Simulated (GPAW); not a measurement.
# Magnetic state of Cu/1 ML Cr on Cu(111), hcp site, 2 substrate layers from several starts

Aim: find out whether Cu/1 ML Cr on Cu(111), hcp site, 2 substrate layers carries moments, and which collinear order costs least.

Method: PBE; plane waves with GPAW's PAW setups, scalar-relativistic, in GPAW 26.7.0.

## (1) Set-up

The cell holds 4 atoms: 3 Cu and 1 Cr. Its edges and angles: a = 2.556 Å, b = 2.556 Å, c = 20.266 Å, α = 90.0°, β = 90.0°, γ = 120.0°. pseudomorphic film on the substrate's lattice, hard-sphere layer spacings, unrelaxed, 14 A of vacuum. Vacuum lies along c.

The settings of this session are not all sound (see the inputs), so it shows what such settings give, not the properties of the crystal.

## (2) Run 1 (ferro +)

Parallel moments need no larger cell; this start tests for a ferromagnetic state only.

order1.py

```python
import json
import numpy as np
from ase import Atoms
from ase.parallel import paropen, parprint
from gpaw import GPAW

atoms = Atoms(['Cu', 'Cu', 'Cr', 'Cu'],
    cell=[[2.556191, 0.0, 0.0],
         [-1.278096, 2.213726, 0.0],
         [0.0, 0.0, 20.266028]],
    scaled_positions=[[0.0, 0.0, 0.345406],
         [0.666667, 0.333333, 0.448392],
         [0.0, 0.0, 0.551493],
         [0.666667, 0.333333, 0.654594]],
    pbc=True,
    magmoms=[0.0, 0.0, 2.5, 0.0])
atoms.calc = GPAW(mode={'name': 'pw', 'ecut': 280.0},
    xc='PBE',
    kpts={'size': (12, 12, 1), 'gamma': True},
    occupations={'name': 'fermi-dirac', 'width': 0.05},
    convergence={'density': 1e-05, 'energy': 1e-05},
    maxiter=200,
    symmetry={'tolerance': 1e-4},
    txt='order1.txt')
e = atoms.get_potential_energy(force_consistent=True)
res = {'free_energy': e, 'energy_sigma0': atoms.get_potential_energy(), 'fermi_energy': atoms.calc.get_fermi_level()}
res['moments'] = atoms.get_magnetic_moments().tolist()
res['total'] = atoms.get_magnetic_moment()
parprint('site moments (muB):', np.round(res['moments'], 3))
parprint(f"total moment: {res['total']:.3f} muB")
parprint(f'free energy: {e:.6f} eV')
atoms.calc.write('order1.gpw')
with paropen('results.json', 'w') as f:
    json.dump(res, f)
```

Command:

```sh
$ OMP_NUM_THREADS=1 python3 order1.py > order1.log
```

Numbers of over 12 decimals in the logs are rounded to 6 here.

The log of the run:

```text
site moments (muB): [0.001 0.003 0.275 0.021]
total moment: 0.365 muB
free energy: -17.715699 eV

--- order1.txt ---
Input parameters:
  mode=PW(ecut=280.0),
  convergence={'density': 1e-05, 'energy': 1e-05},
  kpts=MonkhorstPack(size=(12, 12, 1), gamma=True),
  maxiter=200,
  occupations=Occupations(name='fermi-dirac', width=0.05),
  symmetry=Symmetry(tolerance=0.0001),
  xc=XC(name='PBE')

Diagonalizing LCAO Hamiltonian
Converting LCAO to pw mode

           Cu

       Cr

           Cu

       Cu

Atoms  # Å, Bohr magnetons
|   | symbol |        x |        y |         z |    initial magnetic moments |
|---|--------|----------|----------|-----------|-----------------------------|
| 0 |     Cu | 0.000000 | 0.000000 |  7.000008 | ( 0.0000,  0.0000,  0.0000) |
| 1 |     Cu | 1.278097 | 0.737908 |  9.087125 | ( 0.0000,  0.0000,  0.0000) |
| 2 |     Cr | 0.000000 | 0.000000 | 11.176573 | ( 0.0000,  0.0000,  2.5000) |
| 3 |     Cu | 1.278097 | 0.737908 | 13.266020 | ( 0.0000,  0.0000,  0.0000) |

Unit cell  # Å
| periodic |         x |        y |         z |   lengths |     angles |
|----------|-----------|----------|-----------|-----------|------------|
|      yes |  2.556191 | 0.000000 |  0.000000 |  2.556191 |  90.000000 |
|      yes | -1.278096 | 2.213726 |  0.000000 |  2.556191 |  90.000000 |
|      yes |  0.000000 | 0.000000 | 20.266028 | 20.266028 | 120.000014 |

Number of symmetries: 6

BZ-sampling:
  Number of BZ points: 144
  Number of IBZ points: 19

  Monkhorst-Pack size: [12, 12, 1]
  Monkhorst-Pack shift: [0.041667, 0.041667, 0.0]

K-points  # in reciprocal-cell coordinates
|     |                                coordinates |     weight |
|-----|--------------------------------------------|------------|
|   0 | ( -0.00000000,  -0.00000000,   0.00000000) | 0.00694444 |
|   1 | (  0.08333333,  -0.00000000,   0.00000000) | 0.04166667 |
|   2 | (  0.16666667,  -0.08333333,   0.00000000) | 0.04166667 |
|   3 | (  0.16666667,  -0.00000000,   0.00000000) | 0.04166667 |
|   4 | (  0.25000000,  -0.08333333,   0.00000000) | 0.08333333 |
|   5 | (  0.25000000,  -0.00000000,   0.00000000) | 0.04166667 |
|   6 | (  0.33333333,  -0.16666667,   0.00000000) | 0.04166667 |
|   7 | (  0.33333333,  -0.08333333,   0.00000000) | 0.08333333 |
|   8 | (  0.33333333,  -0.00000000,   0.00000000) | 0.04166667 |
|   9 | (  0.33333333,   0.33333333,   0.00000000) | 0.01388889 |
| ... |                                            |            |
|  18 | (  0.50000000,   0.50000000,   0.00000000) | 0.02083333 |

Plane wave coefficients: 1255
Cutoff: 280.0 eV

Spin-components: 2 (collinear spins)
Bands:           29
Projectors:      24
Spin-degeneracy: 1
Datatype:        complex128

Parallelization:
  kpt:    1
  domain: 1
  band:   1

Density:
  Valence electrons: 39.0
  Components: 2
  Grid points: [10 10 80]
  Charge: 0.0  # |e|

Potential:
  Grid points: [10 10 80]

species:
  Cu:
    name:    Copper
    Z:       29.0
    valence: 11
    core:    18
    charge:  0.0  # [|e|]
    compensation charges:
      type: gauss
      rc: 0.33  # [Å]
      lmax: 2
    cutoffs:
      filter: 2.06  # [Å]
      core: 2.43  # [Å]
    projectors
    | kind |    occ | energy [eV] | rcut [Å] |
    |------|--------|-------------|----------|
    |   4s |  1.000 |      -4.609 |    1.164 |
    |   4p |  0.000 |      -0.698 |    1.164 |
    |   3d | 10.000 |      -5.039 |    1.058 |
    |    s |        |      22.603 |    1.164 |
    |    p |        |      26.513 |    1.164 |
    |    d |        |      22.172 |    1.058 |

    Using partial waves for Cu as LCAO basis

  Cr:
    name:    Chromium
    Z:       24.0
    valence: 6
    core:    18
    charge:  0.0  # [|e|]
    compensation charges:
      type: gauss
      rc: 0.35  # [Å]
      lmax: 2
    cutoffs:
      filter: 2.14  # [Å]
      core: 3.04  # [Å]
    projectors
    | kind |    occ | energy [eV] | rcut [Å] |
    |------|--------|-------------|----------|
    |   4s |  1.000 |      -4.007 |    1.164 |
    |   4p |  0.000 |      -0.989 |    1.217 |
    |   3d |  5.000 |      -2.913 |    1.111 |
    |    s |        |      23.205 |    1.164 |
    |    p |        |      26.223 |    1.217 |
    |    d |        |      24.299 |    1.111 |

    Using partial waves for Cr as LCAO basis

Reference energy: -163646.732973  # eV

eigensolver:
  PPCG
  Converge bands: occupied
  niter=2

density mixing:
  MSR1-Mixer
  Pratt-step length: 0.05
  Maximum mixing coefficient: 0.75
  Old densities: 10
  SVD Regularization: 0.005
  Good broyden scale: 1.0
  Trust region scale: 1.0
  Backstep threshold: 4.0
  History deletion threshold: 6.0
  Fourier metric: weight=20.0, sigma=0.015

occupation numbers:
  Fermi-Dirac:
    width: 0.0500  # eV

poisson solver:
  ecut: 2240.0  # eV

xc functional:
  name: PBE with 2 nearest neighbor stencil

convergence criteria:
- Maximum integral of absolute [dens]ity change: 1e-05 electrons / valence electron
- Maximum [total energy] change in last 3 cyles: 1e-05 eV / valence electron
- Maximum integral of absolute [eigenst]ate change: 4e-08 eV^2 / valence electron
maximum number of iterations: 200

SCF iterations
|iter     |      energy | eigst |  dens |  magmom |
|---------|-------------|-------|-------|---------|
|iter:   1|       0s |  -40.756185 | +0.17 |       |  +2.4875|
|iter:   2|       1s |  -91.761632 | +0.98 | -0.37 |  +2.3774|
|iter:   3|       3s |  -24.139494 | +0.53 | -0.24 |  +2.3522|
|iter:   4|       5s |  -19.024261 | -1.02 | -0.73 |  +2.3024|
|iter:   5|       6s |  -18.225245 | -1.88 | -0.98 |  +2.2654|
|iter:   6|       8s |  -17.847468 | -1.86 | -1.07 |  +2.1618|
|iter:   7|      10s |  -17.771438 | -1.72 | -1.21 |  +1.9797|
|iter:   8|      11s |  -17.768328 | -2.90 | -1.33 |  +1.8933|
|iter:   9|      13s |  -17.658821 | -2.31 | -1.38 |  +1.7350|
|iter:  10|      15s |  -17.656397 | -3.32 | -1.70 |  +1.6246|
[... 13 iterations left out ...]
|iter:  24|      42s |  -17.701113c| -5.71 | -3.47 |  +0.3704|
|iter:  25|      44s |  -17.701062c| -5.93 | -3.73 |  +0.3659|
|iter:  26|      45s |  -17.701074c| -6.52 | -3.70 |  +0.3669|
|iter:  27|      47s |  -17.701068c| -7.22 | -4.08 |  +0.3666|
|iter:  28|      48s |  -17.701062c| -7.77c| -4.39 |  +0.3663|
|iter:  29|      50s |  -17.701062c| -7.89c| -4.40 |  +0.3660|
|iter:  30|      52s |  -17.701059c| -8.27c| -4.53 |  +0.3659|
|iter:  31|      52s |  -17.701057c| -7.69c| -4.91 |  +0.3656|
|iter:  32|      53s |  -17.701054c| -7.90c| -4.94 |  +0.3653|
|iter:  33|      54s |  -17.701053c| -8.31c| -5.14c|  +0.3651|

Converged in 33 steps
Energy contributions relative to reference atoms: (reference = -163646.732973)

Energy contributions:
  Kinetic:         -55.821268
  Coulomb:          40.367768
  Zero:              1.709148
  External:          0.000000
  Xc:               -3.942054
  Entropy:          -0.029292
  Spinorbit:         0.000000
  ----------------------------
  Free energy:     -17.715699
  Extrapolated:    -17.701053

dipole moment: (-2.058773, -12.497510, -0.002706)  # |e|*Ang

Total magnetic moment: (0.000000, 0.000000, 0.365095)

Local magnetic moments
|        x |        y |        z |
|----------|----------|----------|
| 0.000000 | 0.000000 | 0.001358 |  # Cu   0
| 0.000000 | 0.000000 | 0.003127 |  # Cu   1
| 0.000000 | 0.000000 | 0.275399 |  # Cr   2
| 0.000000 | 0.000000 | 0.021180 |  # Cu   3

Fermi level: 1.024
Eigenvalues  # (at kpt = [-0.000, -0.000, 0.000])
| band index |      eig [eV] | occ [0-1] |      eig [eV] | occ [0-1] |
|------------|---------------|-----------|---------------|-----------|
|          0 |        -7.666 |     1.000 |        -7.645 |     1.000 |
|        ... |               |           |               |           |
|         15 |        -1.235 |     1.000 |        -1.211 |     1.000 |
|         16 |        -1.191 |     1.000 |        -1.070 |     1.000 |
|         17 |        -0.762 |     1.000 |        -0.759 |     1.000 |
|         18 |        -0.762 |     1.000 |        -0.759 |     1.000 |
|         19 |         0.142 |     1.000 |         0.265 |     1.000 |
|         20 |         0.736 |     0.997 |         0.876 |     0.950 |
|         21 |         0.736 |     0.997 |         0.951 |     0.811 |
|         22 |         0.800 |     0.989 |         0.952 |     0.810 |
|         23 |         2.138 |     0.000 |         2.447 |     0.000 |
|         24 |         2.138 |     0.000 |         2.447 |     0.000 |
|         25 |         5.209 |     0.000 |         5.240 |     0.000 |
|         26 |         5.374 |     0.000 |         5.432 |     0.000 |
|         27 |         6.804 |     0.000 |         6.831 |     0.000 |
|         28 |         7.678 |     0.000 |         7.730 |     0.000 |

No gap
No difference between direct/indirect transitions
```

The job ended after 60 s (1 MPI rank of Intel Xeon Platinum 8488C (Sapphire Rapids), shared host; peak memory 0.18 GiB).

Spin moment in the augmentation sphere by atom:

| atom | spin moment in the augmentation sphere (μB) |
| --- | --- |
| Cu1 | 0.001 |
| Cu2 | 0.003 |
| Cr3 | 0.275 |
| Cu4 | 0.021 |

Read from the output:

```yaml
magnetization: 0.3651 μB
final_state: ferromagnetic
```

After 33 cycles the largest moment stands at 0.275 μB.

(Part 1 of 2 ends here.)

[Logs and program files are shortened in this print: banners, set-up blocks, solver, clock and traceback lines can be left out without a mark of their own.]

[Logs are printed without paths, hosts, clocks, repeated set-up lines and the standing remarks that a program may print on its own settings, such as how far it seeks lower states.]

[Hosts, paths, dates, database ids (printed as entryN), source tags and the programs' standing remarks are cut or masked in the printed files.]

[Where a cell is said to come from a database of computed structures, the database is the Materials Project.]
